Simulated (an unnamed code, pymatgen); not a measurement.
## Indexing a powder pattern

Radiation: Co Kα (mean) X-rays, λ = 1.79026 Å. One phase. It contains Pb, Rh and Sc. Its calculated density is 8.84 g/cm³.

Simulated with pymatgen: kinematic powder X-ray diffraction, neutral independent atoms without anomalous dispersion, Lorentz-polarisation factor of an unpolarised beam without monochromator; isotropic B of 0.76 Å² (Pb), 0.8 Å² (Rh) and 1.01 Å² (Sc). In this Laue class inequivalent planes fall at the same angle; a line is named by one strong member, which may differ between radiations. Listed are lines of intensity 1 or more between 5° and 55°.

| 2θ (°) | d (Å) | I |
| --- | --- | --- |
| 19.795 | 5.2077 | 36.6 |
| 27.546 | 3.7598 | 4.5 |
| 28.717 | 3.6096 | 36.1 |
| 33.156 | 3.1373 | 15.2 |
| 35.123 | 2.9666 | 22.7 |
| 40.214 | 2.6039 | 37.3 |
| 44.423 | 2.3679 | 100.0 |
| 45.979 | 2.2919 | 81.5 |
| 47.967 | 2.2022 | 26.9 |
| 50.160 | 2.1117 | 46.4 |
| 50.875 | 2.0840 | 25.7 |

Find the lattice, the cell and the symmetry.

The lines index on hexagonal axes, where 1/d² = 4(h² + hk + k²)/(3a²) + l²/c². Least squares over the listed lines gives 4/(3a²) = 0.025584 and 1/c² = 0.011289 Å⁻².

| 2θ (°) | 1/d² obs | hkl | 1/d² calc |
| --- | --- | --- | --- |
| 19.795 | 0.03687 | 101 | 0.03687 |
| 27.546 | 0.07074 | 012 | 0.07074 |
| 28.717 | 0.07675 | 110 | 0.07675 |
| 33.156 | 0.10160 | 003 | 0.10160 |
| 35.123 | 0.11362 | 021 | 0.11362 |
| 40.214 | 0.14749 | 202 | 0.14749 |
| 44.423 | 0.17835 | 113 | 0.17835 |
| 45.979 | 0.19037 | 3 -1 1 | 0.19038 |
| 47.967 | 0.20620 | 104 | 0.20620 |
| 50.160 | 0.22424 | 3 -2 2 | 0.22424 |
| 50.875 | 0.23025 | 300 | 0.23025 |

Cell: a = 7.2192 Å, c = 9.4119 Å; volume 424.8 Å³.

All indices obey -h+k+l=3n, so the lattice is rhombohedrally centred (R). The space group sets no further condition on zones or rows. Absences alone leave R3, R-3, R32, R3m and R-3m; intensities must choose among them.

The cell's mass is ρV/1.6605 = 2261 u, which 3 × Sc3Rh4Pb (753.69 u each) matches.

The structure behind the pattern is Sc3Rh4Pb in R3 (no. 146):

```csv
site,atom,x,y,z
3a,Pb,1/3,2/3,0.8205
9b,Rh,0.3060,0.8873,0.0640
3a,Rh,1/3,2/3,0.4923
9b,Sc,0.3814,0.4357,0.2813
```

The structure is made up (other elements in a known structure type) and was relaxed with DFT (PBE) in that symmetry; it need not be stable.

What the underlying runs cost (Sc3Rh4Pb), all on 4 threads of Arm Neoverse V1, shared host:

| program | run | level | atoms | k-mesh | cutoff | wall time |
| --- | --- | --- | --- | --- | --- | --- |
| pymatgen | X-ray powder pattern | – | – | – | – | 1.6 s |
| unnamed code | cell relaxation | PBE | 8 | 5×5×5 | 420 eV | 56 s |

[Logs are printed without paths, hosts, clocks, repeated set-up lines and the standing remarks that a program may print on its own settings, such as how far it seeks lower states.]

[A formula made up here can match a known compound.]
